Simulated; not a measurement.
System: MoS2/WS2 (heterobilayer).

The cell holds 6 atoms: 1 Mo, 4 S and 1 W. Cell: a = 3.119 Å, b = 3.119 Å, c = 41.100 Å, α = 90.0°, β = 90.0°, γ = 120.0°. Regions: layer 1 (MoS2), 3 atoms (1 Mo and 2 S); layer 2 (WS2), 3 atoms (1 W and 2 S). Vacuum lies along c.

```xyz
6
Lattice="3.1191 0.0000 0.0000 -1.5596 2.7012 0.0000 0.0000 0.0000 41.1000" Properties=species:S:1:pos:R:3
Mo    0.0000    1.8008   17.6288
S     1.5596    0.9004   19.1871
S     1.5596    0.9004   16.0655
W     1.5596    0.9004   23.4614
S     0.0000    0.0000   25.0345
S     0.0000    0.0000   21.8896
```

The structure was relaxed with PBEsol-D3(BJ). The runs that relaxed it are not among those shown. Spin-orbit coupling is left out unless a run names it. PAW set soft_1, made with PBE.

Gaps computed with an electronic-structure code without a self-energy: PBEsol 1.11 eV, PBEsol+SOC 1.03 eV and HSE06 1.66 eV.

**Question.** Estimate the G0W0@PBEsol gap with 9×9×1 mesh, 671 empty bands, screening to 90 eV, default PAW files.

About 1.73 eV: on its mesh the run moves the gap from 1.18 eV by +0.62 eV, and the mesh misses the edges by 0.07 eV. Among the scalar-relativistic levels given, HSE06 is nearest (−0.07 eV). Spin-orbit coupling is not in that value; its −0.08 eV at the PBEsol level would bring it to about 1.66 eV. Bands and cutoff are finite, so the gap is not at the basis limit. The miss can reach some tenths of an eV and take either sign; the mesh is an error of its own. The mesh in the plane is coarse for a sheet; gap and any exciton binding can still move on denser ones. The many-body steps are scalar-relativistic: spin-orbit coupling is not in them.

Wall times in the study that this comes from, which may hold more runs than are used here (MoWS4, 6 atoms, k-mesh 9×9×1, cutoff 420 eV), all on 1 × NVIDIA H100 80GB HBM3 (shared by up to 6 runs) with 3 threads of AMD EPYC 7R13 (Zen 3), shared host:

| run | level | empty bands | screening cutoff | frequencies | wall time |
| --- | --- | --- | --- | --- | --- |
| SCF and bands | PBEsol | – | – | – | 14 s |
| G0W0 | PBEsol | 671 | 90 eV | contour deformation | 2.4 min |
| SCF and bands | HSE06 | – | – | – | 44 s |
| SCF and bands | PBEsol, spin-orbit | – | – | – | 12 s |

[Paths, hosts, dates, memory and timing lines, banners, echoed tables and standing remarks are left out of the program output.]

[Logs are printed without paths, hosts, clocks, repeated set-up lines and the standing remarks that a program may print on its own settings, such as how far it seeks lower states.]

[Runs of the session that timed out or met a known fault of the program may be left out.]

[Cells called generated may have been cut or substituted from an entry of the Crystallography Open Database or the Materials Project.]

[Hosts, paths, dates, database ids (printed as entryN), source tags and the programs' standing remarks are cut or masked in the printed files.]
